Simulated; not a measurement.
# NaCl (001) on Ir(100): work function and capacitance

How does NaCl (001) on Ir(100) act as a gate dielectric or work-function layer?

Main program and level: unnamed code; plane-wave DFT, PBE-D3(BJ), built-in PAW.

## (1) The structure

The cell holds 8 atoms: 8 Ir. Its edges and angles: a = 3.988 Å, b = 3.988 Å, c = 23.588 Å, α = 90.0°, β = 90.0°, γ = 90.0°. Vacuum lies along c.

## (2) The bare metal

The metal alone, strained to the film's lattice, gives the work function from which the change is counted. The dipole correction removes the false field that a one-sided slab makes across the periodic vacuum, so each face gets a flat vacuum level of its own.

input.yaml

```yaml
crystal:
  lattice:
    - [3.98808225, 0.0, 0.0]
    - [0.0, 3.98808225, 0.0]
    - [0.0, 0.0, 23.5882545145]
  atoms:
    - { symbol: Ir, position: [0.0, 0.5, 0.3815458238] }
    - { symbol: Ir, position: [0.5, 0.0, 0.3815458238] }
    - { symbol: Ir, position: [0.0, 0.0, 0.4605152746] }
    - { symbol: Ir, position: [0.5, 0.5, 0.4605152746] }
    - { symbol: Ir, position: [0.0, 0.5, 0.5394847254] }
    - { symbol: Ir, position: [0.5, 0.0, 0.5394847254] }
    - { symbol: Ir, position: [0.0, 0.0, 0.6184541762] }
    - { symbol: Ir, position: [0.5, 0.5, 0.6184541762] }
kpoints:
  mp_grid: { grid: [8, 8, 1] }
hamiltonian:
  xc: pbe
  dispersion: d3bj
scf:
  occupations: { method: fermi_dirac, width: 0.1 }
  convergence: { dr2_threshold: 1.0e-09 }
efield:
  axis: 3
  dipole_correction: true
  ramp_position: 0.97
  ramp_width: 0.06
relax:
  f_tol: 0.01
  max_steps: 90
  constraints: [{ sites: [0, 1, 2, 3] }]
output:
  write_potential: true
  write_density: true
  volumetric_format: npy
```

Started as:

```
dft run input.yaml --threads 4 --pin off --max-ram 8192MiB --backend cpu --events-out ev --progress --plain --runs-dir out
```

Numbers of over 12 decimals in the logs are rounded to 6 here.

The log of the run:

```text
Engine: dft, x86_64-unknown-linux-gnu
Pseudopotentials: kind: paw
Pseudopotential: Ir, paw, valence charge 17, recommended cutoff 420 eV (normal), Ir.paw
Functional definition: PBE
  parameter kappa = 0.804
  parameter beta = 0.066725
  exchange = pbe_x(kappa = kappa, mu = beta*pi^2/3)
  correlation = pbe_c(beta = beta)
Crystal: 8 atoms, lattice volume = 375.166 Å³
Basis set: ecut = 420 eV, 7375 PW (Γ), exchange–correlation on 54×54×320 points (8 copies of the dense FFT grid, shifted against one another)
Bands: 82, of which v1, the nominal top of the filled ones, is band 68 counted from 1 (67 counted from 0)
Symmetry: 16 space group operations
k-points: 15 of 64
Non-local potential: Ir, projectors of the file, l = 0: 3, l = 1: 2, l = 2: 2, l = 3: 1
PAW form: soft (Blöchl's): semilocal exchange-correlation on the pseudo side does not see the compensation charge
PAW one-centre angular grid: Ir, 590 points (default); XC on 64 Gauss nodes
Initial density: superposition of atomic densities (neutral atoms: chi_scale 0, normalization atom), corrected by the library's trained network
Initial wavefunctions: pseudopotential atomic-orbital guess
Functional: x = pbe(κ = 0.804, μ = 0.219515), c = pbe(β = 0.066725)
SCF iter   1: F=—  HF=-95480.200179 eV  |F-HF|=—  |Δ(HF+E_count)|=         —  Δρ=9.61e-3  dr2=2.55e0  ethr=1.77e-3  p=0.000 e·Å  D=1.24e-13 V/Å  ΔV_dip=-0.00 eV  dr2_dipole=4.44e-7  V_vac-E_F(+/−)=5.05/5.05 eV  ⟨swp⟩=8.0  Hψ=5240  notcnv=0  defer=3
efield: sawtooth ramp at fractional position 0.9700 (set: `efield.ramp_position`, or a place that a band, a saddle search or an elastic batch's reference lends), width 0.0600; the density the first Hamiltonian is built on has a dipole p = 0.000 e·Å; the dipole correction subtracts the counter field D = 1.24e-13 V/Å, which shifts the + side's vacuum level by -0.00 eV against the − side's; the planar-averaged density in the ramp window peaks in size at 9.0e-6 e/Å³
preconditioner: auto → LDOS  [metal: Δε(μ)=0.018 eV  Ē_g=5.493 eV  σ=0.100 eV  W_gap=0.05  n_scr=88 (ndim 8)  ℏωp=16.3 eV  f_vac=0.608  D(μ)=13.33/eV (n_scr^D=114)  β→1.0]
SCF iter   2: F=—  HF=-95480.128207 eV  |F-HF|=—  |Δ(HF+E_count)|=   7.20e-2  Δρ=4.20e-3  dr2=1.52e-1  ethr=1.77e-3  p=-0.000 e·Å  D=-8.72e-5 V/Å  ΔV_dip=0.00 eV  dr2_dipole=3.67e-6  V_vac-E_F(+/−)=5.41/5.40 eV  ⟨swp⟩=2.7  Hψ=1572  notcnv=0  defer=11
SCF iter   3: F=—  HF=-95480.122149 eV  |F-HF|=—  |Δ(HF+E_count)|=   6.06e-3  Δρ=2.07e-3  dr2=6.28e-2  ethr=1.12e-4  p=0.000 e·Å  D=5.22e-5 V/Å  ΔV_dip=-0.00 eV  dr2_dipole=1.05e-7  V_vac-E_F(+/−)=5.38/5.38 eV  ⟨swp⟩=2.9  Hψ=2634  notcnv=0  defer=11
SCF iter   4: F=—  HF=-95480.112247 eV  |F-HF|=—  |Δ(HF+E_count)|=   9.90e-3  Δρ=3.63e-4  dr2=6.02e-4  ethr=4.62e-5  p=-0.000 e·Å  D=-1.04e-5 V/Å  ΔV_dip=0.00 eV  dr2_dipole=7.95e-9  V_vac-E_F(+/−)=5.46/5.46 eV  ⟨swp⟩=2.0  Hψ=1853  notcnv=0  defer=11
SCF iter   5: F=—  HF=-95480.112386 eV  |F-HF|=—  |Δ(HF+E_count)|=   1.39e-4  Δρ=1.22e-4  dr2=1.82e-4  ethr=4.43e-7  p=0.000 e·Å  D=3.05e-6 V/Å  ΔV_dip=-0.00 eV  dr2_dipole=8.37e-9  V_vac-E_F(+/−)=5.48/5.48 eV  ⟨swp⟩=2.7  Hψ=2290  notcnv=0  defer=11
SCF iter   6: F=—  HF=-95480.112401 eV  |F-HF|=—  |Δ(HF+E_count)|=   1.42e-5  Δρ=7.79e-5  dr2=4.57e-5  ethr=1.33e-7  p=-0.000 e·Å  D=-2.40e-6 V/Å  ΔV_dip=0.00 eV  dr2_dipole=2.25e-10  V_vac-E_F(+/−)=5.49/5.49 eV  ⟨swp⟩=2.2  Hψ=1848  notcnv=0  defer=11
SCF iter   7: F=—  HF=-95480.112357 eV  |F-HF|=—  |Δ(HF+E_count)|=   4.33e-5  Δρ=1.79e-5  dr2=2.95e-6  ethr=3.36e-8  p=-0.000 e·Å  D=-5.53e-7 V/Å  ΔV_dip=0.00 eV  dr2_dipole=2.45e-10  V_vac-E_F(+/−)=5.50/5.50 eV  ⟨swp⟩=2.1  Hψ=1761  notcnv=0  defer=11
SCF iter   8: F=—  HF=-95480.112860 eV  |F-HF|=—  |Δ(HF+E_count)|=   5.03e-4  Δρ=3.90e-6  dr2=6.09e-8  ethr=2.17e-9  p=-0.000 e·Å  D=-1.07e-6 V/Å  ΔV_dip=0.00 eV  dr2_dipole=1.06e-10  V_vac-E_F(+/−)=5.50/5.50 eV  ⟨swp⟩=2.1  Hψ=1831  notcnv=0  defer=9
SCF iter   9: F=—  HF=-95480.112860 eV  |F-HF|=—  |Δ(HF+E_count)|=   2.14e-7  Δρ=1.18e-6  dr2=5.66e-9  ethr=4.48e-11  p=-0.000 e·Å  D=-8.11e-8 V/Å  ΔV_dip=0.00 eV  dr2_dipole=2.36e-12  V_vac-E_F(+/−)=5.50/5.50 eV  ⟨swp⟩=3.2  Hψ=2816  notcnv=0  defer=9
SCF iter  10: F=—  HF=-95480.112860 eV  |F-HF|=—  |Δ(HF+E_count)|=   1.81e-8  Δρ=4.39e-7  dr2=1.03e-9  ethr=1.00e-12  p=-0.000 e·Å  D=-2.84e-7 V/Å  ΔV_dip=0.00 eV  dr2_dipole=2.51e-12  V_vac-E_F(+/−)=5.50/5.50 eV  ⟨swp⟩=9.2  Hψ=8161  notcnv=0
SCF iter  11: F=-95480.112860 eV  HF=-95480.112860 eV  |F-HF|=3.14e-9  |Δ(HF+E_count)|=   1.92e-9  Δρ=1.27e-7  dr2=6.47e-11  ethr=1.00e-12  p=-0.000 e·Å  D=-1.86e-8 V/Å  ΔV_dip=0.00 eV  dr2_dipole=6.36e-13  V_vac-E_F(+/−)=5.50/5.50 eV  ⟨swp⟩=8.2  Hψ=7041  notcnv=0
SCF 1 converged in 11 iterations: F = -95480.112860 eV  dr2 = 6.47e-11
  greatest PAW one-centre occupation: 1.000 electrons in one spin orbital (limit 2), on the Ir atom at site 3 (counted from 0), in its partial waves of l = 0
relax step   1: F+E_penalty+E_count = -95480.11286022 eV  Δ(F+E_penalty+E_count) = +0.000e0 eV  max|allowed force component| = 1.029e0 eV/Å  Δτ_max = 0.0000 Å  (11 SCF iters, accepted)
Initial density: handed on by an earlier stage of this run
Initial wavefunctions: those handed on with the density
iter 1 solved again at ethr=3.01e-3 eV; its pass at ethr=3.10e-3 eV (dr2=4.10e0 eV) is discarded
SCF iter   1: F=—  HF=-95480.113766 eV  |F-HF|=—  |Δ(HF+E_count)|=         —  Δρ=1.19e-2  dr2=3.40e0  ethr=3.01e-3  p=-0.000 e·Å  D=-8.70e-7 V/Å  ΔV_dip=0.00 eV  dr2_dipole=9.94e-1  V_vac-E_F(+/−)=5.44/5.44 eV  ⟨swp⟩=1.0  Hψ=4574  notcnv=0  defer=8
efield: sawtooth ramp at fractional position 0.9700 (set: `efield.ramp_position`, or a place that a band, a saddle search or an elastic batch's reference lends), width 0.0600; the density the first Hamiltonian is built on has a dipole p = -0.000 e·Å; the dipole correction subtracts the counter field D = -8.70e-7 V/Å, which shifts the + side's vacuum level by +0.00 eV against the − side's; the planar-averaged density in the ramp window peaks in size at 2.3e-6 e/Å³
preconditioner: auto → LDOS  [metal: Δε(μ)=0.009 eV  Ē_g=5.826 eV  σ=0.100 eV  W_gap=0.02  n_scr=88 (ndim 8)  ℏωp=16.3 eV  f_vac=0.617  D(μ)=13.51/eV (n_scr^D=114)  β→1.0]
SCF iter   2: F=—  HF=-95480.048704 eV  |F-HF|=—  |Δ(HF+E_count)|=   6.51e-2  Δρ=4.22e-3  dr2=1.86e-1  ethr=2.50e-3  p=0.005 e·Å  D=2.61e-3 V/Å  ΔV_dip=-0.06 eV  dr2_dipole=1.98e-2  V_vac-E_F(+/−)=5.47/5.53 eV  ⟨swp⟩=2.2  Hψ=1731  notcnv=0  defer=8
[...]
SCF iter   9: F=—  HF=-95480.210797 eV  |F-HF|=—  |Δ(HF+E_count)|=   3.17e-7  Δρ=1.18e-6  dr2=2.71e-8  ethr=1.54e-11  p=-0.001 e·Å  D=-3.25e-4 V/Å  ΔV_dip=0.01 eV  dr2_dipole=1.47e-9  V_vac-E_F(+/−)=5.53/5.52 eV  ⟨swp⟩=3.3  Hψ=2604  notcnv=0  defer=10
SCF iter  10: F=—  HF=-95480.210797 eV  |F-HF|=—  |Δ(HF+E_count)|=   3.57e-8  Δρ=5.04e-7  dr2=2.30e-9  ethr=2.68e-12  p=-0.001 e·Å  D=-3.21e-4 V/Å  ΔV_dip=0.01 eV  dr2_dipole=1.15e-10  V_vac-E_F(+/−)=5.53/5.52 eV  ⟨swp⟩=3.1  Hψ=2633  notcnv=0  defer=10
SCF iter  11: F=-95480.210797 eV  HF=-95480.210797 eV  |F-HF|=2.78e-9  |Δ(HF+E_count)|=   2.21e-9  Δρ=1.52e-7  dr2=2.63e-10  ethr=1.00e-12  p=-0.001 e·Å  D=-3.20e-4 V/Å  ΔV_dip=0.01 eV  dr2_dipole=1.89e-11  V_vac-E_F(+/−)=5.53/5.52 eV  ⟨swp⟩=8.3  Hψ=7111  notcnv=0
SCF 3 converged in 11 iterations: F = -95480.210797 eV  dr2 = 2.63e-10
relax step   3: F+E_penalty+E_count = -95480.21079721 eV  Δ(F+E_penalty+E_count) = -9.794e-2 eV  max|allowed force component| = 2.651e-1 eV/Å  Δτ_max = 0.0731 Å  (11 SCF iters, accepted)
SCF iter   1: F=—  HF=-95480.215782 eV  |F-HF|=—  |Δ(HF+E_count)|=         —  Δρ=9.78e-4  dr2=1.46e-2  ethr=1.47e-4  p=-0.001 e·Å  D=-3.20e-4 V/Å  ΔV_dip=0.01 eV  dr2_dipole=3.98e-3  V_vac-E_F(+/−)=5.54/5.53 eV  ⟨swp⟩=2.1  Hψ=2237  notcnv=0  defer=10
efield: sawtooth ramp at fractional position 0.9700 (set: `efield.ramp_position`, or a place that a band, a saddle search or an elastic batch's reference lends), width 0.0600; the density the first Hamiltonian is built on has a dipole p = -0.001 e·Å; the dipole correction subtracts the counter field D = -3.20e-4 V/Å, which shifts the + side's vacuum level by +0.01 eV against the − side's; the planar-averaged density in the ramp window peaks in size at 3.4e-6 e/Å³
preconditioner: auto → LDOS  [metal: Δε(μ)=0.025 eV  Ē_g=5.666 eV  σ=0.100 eV  W_gap=0.06  n_scr=88 (ndim 8)  ℏωp=16.3 eV  f_vac=0.611  D(μ)=13.87/eV (n_scr^D=114)  β→1.0]
SCF iter   2: F=—  HF=-95480.215486 eV  |F-HF|=—  |Δ(HF+E_count)|=   2.96e-4  Δρ=4.39e-4  dr2=1.36e-3  ethr=1.08e-5  p=-0.001 e·Å  D=-4.18e-4 V/Å  ΔV_dip=0.01 eV  dr2_dipole=4.18e-5  V_vac-E_F(+/−)=5.53/5.52 eV  ⟨swp⟩=2.0  Hψ=1908  notcnv=0  defer=10
SCF iter   3: F=—  HF=-95480.215220 eV  |F-HF|=—  |Δ(HF+E_count)|=   2.66e-4  Δρ=2.01e-4  dr2=3.13e-4  ethr=9.99e-7  p=-0.000 e·Å  D=-1.94e-4 V/Å  ΔV_dip=0.00 eV  dr2_dipole=1.76e-5  V_vac-E_F(+/−)=5.52/5.52 eV  ⟨swp⟩=3.1  Hψ=2576  notcnv=0  defer=10
SCF iter   4: F=—  HF=-95480.215152 eV  |F-HF|=—  |Δ(HF+E_count)|=   6.79e-5  Δρ=2.93e-5  dr2=7.95e-6  ethr=2.30e-7  p=-0.000 e·Å  D=-2.11e-4 V/Å  ΔV_dip=0.00 eV  dr2_dipole=3.58e-7  V_vac-E_F(+/−)=5.52/5.52 eV  ⟨swp⟩=2.3  Hψ=1866  notcnv=0  defer=10
SCF iter   5: F=—  HF=-95480.215695 eV  |F-HF|=—  |Δ(HF+E_count)|=   5.42e-4  Δρ=1.29e-5  dr2=5.29e-7  ethr=5.85e-9  p=-0.000 e·Å  D=-1.70e-4 V/Å  ΔV_dip=0.00 eV  dr2_dipole=4.19e-8  V_vac-E_F(+/−)=5.52/5.52 eV  ⟨swp⟩=2.2  Hψ=1966  notcnv=0  defer=10
SCF iter   6: F=—  HF=-95480.215696 eV  |F-HF|=—  |Δ(HF+E_count)|=   1.14e-6  Δρ=3.77e-6  dr2=1.14e-7  ethr=3.89e-10  p=-0.000 e·Å  D=-1.38e-4 V/Å  ΔV_dip=0.00 eV  dr2_dipole=8.34e-9  V_vac-E_F(+/−)=5.52/5.52 eV  ⟨swp⟩=2.2  Hψ=1855  notcnv=0  defer=10
SCF iter   7: F=—  HF=-95480.215696 eV  |F-HF|=—  |Δ(HF+E_count)|=   1.09e-7  Δρ=1.19e-6  dr2=1.07e-8  ethr=8.36e-11  p=-0.000 e·Å  D=-1.21e-4 V/Å  ΔV_dip=0.00 eV  dr2_dipole=2.60e-10  V_vac-E_F(+/−)=5.52/5.52 eV  ⟨swp⟩=2.3  Hψ=1872  notcnv=0  defer=10
SCF iter   8: F=—  HF=-95480.215696 eV  |F-HF|=—  |Δ(HF+E_count)|=   3.26e-9  Δρ=4.17e-7  dr2=1.28e-9  ethr=7.84e-12  p=-0.000 e·Å  D=-1.15e-4 V/Å  ΔV_dip=0.00 eV  dr2_dipole=2.86e-11  V_vac-E_F(+/−)=5.52/5.52 eV  ⟨swp⟩=2.6  Hψ=2114  notcnv=0  defer=10
SCF iter   9: F=-95480.215696 eV  HF=-95480.215696 eV  |F-HF|=1.60e-9  |Δ(HF+E_count)|=   7.89e-9  Δρ=1.19e-7  dr2=1.21e-10  ethr=1.00e-12  p=-0.000 e·Å  D=-1.14e-4 V/Å  ΔV_dip=0.00 eV  dr2_dipole=4.88e-12  V_vac-E_F(+/−)=5.52/5.52 eV  ⟨swp⟩=8.9  Hψ=7298  notcnv=0
SCF 4 converged in 9 iterations: F = -95480.215696 eV  dr2 = 1.21e-10
relax step   4: F+E_penalty+E_count = -95480.21569599 eV  Δ(F+E_penalty+E_count) = -4.899e-3 eV  max|allowed force component| = 7.050e-3 eV/Å  Δτ_max = 0.0130 Å  (9 SCF iters, accepted)
NSCF: frozen V_eff on 15 k-points
the band table was solved once a step of the walk had ended and its energy, with any forces and stress, was formed, with the checks that follow a solve (5958 applications of the Hamiltonian). They found nothing against the state; the energy, forces and stress were not computed again (output.eigenvalues in the input reference)
WARN: The output density's exchange-correlation potential varies sharply where the density is thin. Do not read a vacuum level from v_tot or v_xc, or from such a field of the output density. On a cell that repeats whose density bears no net charge and no dipole along the vacuum's axis use v_es (v_loc + v_h of the components); under efield.dipole_correction with no amplitude use v_es + v_field, which holds any externa [...]
SCF converged after 9 iterations
Free energy (F): -95480.215696 eV
Harris-Foulkes:  -95480.215696 eV  (|F-HF|=1.60e-9)
Internal energy: -95479.777062 eV  (E = F + TS)
E sigma→0 (E₀):  -95479.996379 eV
Entropy (-TS):   -0.438634 eV (-54.829 meV/atom)
Fermi energy:    3.888290 eV
Dipole field:    D = -0.000112 V/Å  (p = -0.000232 e·Å, saw-weighted, corrected)
Work function:   Φ+ = 5.5201 eV   Φ− = 5.5174 eV
Levels:          The Fermi level and band energies are counted from a zero that moves with the ramp; work functions are not
--- Per-component energies (eV) ---
  E_band       = -3548.950121
  E_kinetic    = 4960.606715
  E_local      = -207090.696547  (includes V_loc(G=0)·N_el)
  E_nonlocal   = 585.229570
  E_hartree    = 101116.114941
  E_xc         = -2129.600719
  E_vxc        = -2381.290815  (∫ρ·V_xc dr)
  E_paw        = -73787.016975  (= ΣΔE_a)
  E_vpaw       = -1855.025984  (= ΣTr[D̂ρ^β])
  E_aug_tail   = 0.000492  (compensation charges beyond the density's cutoff)
  E_efield     = 0.000000  (sawtooth field / dipole correction)
  E_vefield    = -0.000108  (∫n·V_field dr)
  E_ewald      = 80869.427929
  E_disp       = -3.842468  (pairwise vdW)
  E_smearing   = -0.438634  (= −TS)
  E_closure    = -0.000000  (closes the sum)
  Σ components = -95480.215696   (vs F -95480.215696, Δ=0.00e0)
--- Forces (eV/Å), atoms counted from 1 ---
  atom   1  Ir    -0.00000000     0.00000000     1.00077907
  atom   2  Ir    -0.00000000    -0.00000000     1.00077907
  atom   3  Ir     0.00000000     0.00000000    -1.01475386
  atom   4  Ir     0.00000000     0.00000000    -1.01475386
  atom   5  Ir    -0.00000000     0.00000000     0.00705035
  atom   6  Ir    -0.00000000     0.00000000     0.00705035
  atom   7  Ir    -0.00000000     0.00000000     0.00692409
  atom   8  Ir    -0.00000000     0.00000000     0.00692409
  max |Σ_I F_I| component: 7.18e-7 eV/Å
--- Band table (eV; the first three rows and the last of 15) ---
  k-point 0: bands = [... 64 lower, 4.1334, 4.3878, 4.3925, 4.4569, 4.4830, 4.7382, 4.7928, 4.9129, ... 10 higher]
  k-point 1: bands = [... 64 lower, 3.9223, 3.9582, 4.1716, 4.2239, 4.3268, 4.5729, 4.5762, 4.5928, ... 10 higher]
  k-point 2: bands = [... 64 lower, 3.4524, 3.6338, 3.6395, 3.6449, 3.9686, 4.0223, 4.0376, 4.4981, ... 10 higher]
  k-point 14: bands = [... 64 lower, 3.6944, 3.6944, 3.7727, 3.7727, 4.7813, 4.7813, 4.8077, 4.8077, ... 10 higher]
--- Relaxed structure (4 steps of the walk, 3 accepted, 0 SCFs on fresh bases) ---
  F+E_penalty+E_count = -95480.21569599 eV   max|allowed force component| = 7.050e-3 eV/Å
  atoms:
    - { symbol: Ir, position: [0.0, 0.5, 0.381546] }
    - { symbol: Ir, position: [0.5, 0.0, 0.381546] }
    - { symbol: Ir, position: [0.0, 0.0, 0.4605152746] }
    - { symbol: Ir, position: [0.5, 0.5, 0.4605152746] }
    - { symbol: Ir, position: [0, 0.5, 0.541071] }
    - { symbol: Ir, position: [0.5, 0, 0.541071] }
    - { symbol: Ir, position: [0, 0.0, 0.615669] }
    - { symbol: Ir, position: [0.5, 0.5, 0.615669] }
```

Elapsed: 2.3 min, on 4 threads of Intel Xeon at 2.50GHz (Skylake/Cascade Lake), shared host; peak memory 1 GiB; 5 min of CPU time.

The steps of the relaxation:

```
step  energy less that of the first step (eV)  largest force component (eV/Å)
   1                                   0.0000                          1.0289
   2                                   0.0936                          1.6456
   3                                  -0.0979                          0.2651
   4                                  -0.1028                          0.0070
```

Relaxation step 2 was tried and not accepted.

Forces are held to the 16 operations that the run works with; a distortion that breaks them can't arise in this run.

The atoms that moved most (Å):

```
atom     dx     dy      dz  length
 Ir7  0.000  0.000  -0.066   0.066
 Ir8  0.000  0.000  -0.066   0.066
 Ir5  0.000  0.000   0.037   0.037
 Ir6  0.000  0.000   0.037   0.037
```

Numbers from this step:

- energy at zero smearing: -95479.9964 eV
- work function, upper face: 5.520 eV
- dipole along the normal: -2.32e-4 e·Å

Running mean over 1.863 and then 2.82 Å of the planar mean; the ramp of the sawtooth is left out. The electron's electrostatic potential energy less the Fermi level by z:

z (Å), electron's electrostatic potential energy less the Fermi level (eV) and a bar from the least value:
```
      3.0        5.5 ##############################
      3.5        5.5 ##############################
      4.0        5.5 ##############################
      4.5        5.5 ##############################
      5.0        5.5 ##############################
      5.5        5.4 ##############################
      6.0        5.2 ##############################
      6.5        4.4 ############################
      7.0        2.6 #########################
      7.5       -0.1 #####################
      8.0       -3.1 ################
      8.5       -6.2 ###########
      9.0       -9.0 ######
      9.5      -11.0 ###
     10.0      -12.0 #
     10.5      -12.3 #
     11.0      -12.3 #
     11.5      -12.4 #
     12.0      -12.6 
     12.5      -12.8 
     13.0      -12.9 
     13.5      -12.7 
     14.0      -11.8 ##
     14.5       -9.7 #####
     15.0       -6.7 ##########
     15.5       -3.4 ###############
     16.0       -0.3 #####################
     16.5        2.5 #########################
     17.0        4.4 ############################
     17.5        5.2 #############################
     18.0        5.4 ##############################
     18.5        5.5 ##############################
     19.0        5.5 ##############################
     19.5        5.5 ##############################
     20.0        5.5 ##############################
     20.5        5.5 ##############################
```

The relaxation took 4 steps and lowered the energy by 0.10 eV; the largest force on the free atoms ends at 0.0070 eV/Å.

The work function of the upper face is 5.52 eV.

(Continued in part 2 of 5.)

[Logs are printed without paths, hosts, clocks, repeated set-up lines and the standing remarks that a program may print on its own settings, such as how far it seeks lower states.]

[Hosts, paths, dates, database ids (printed as entryN), source tags and the programs' standing remarks are cut or masked in the printed files.]

[Maps of the electrostatic potential energy from the program leave out the sawtooth potential of an applied field or a dipole correction, so their vacuum need not be flat; planar profiles and work functions include it.]
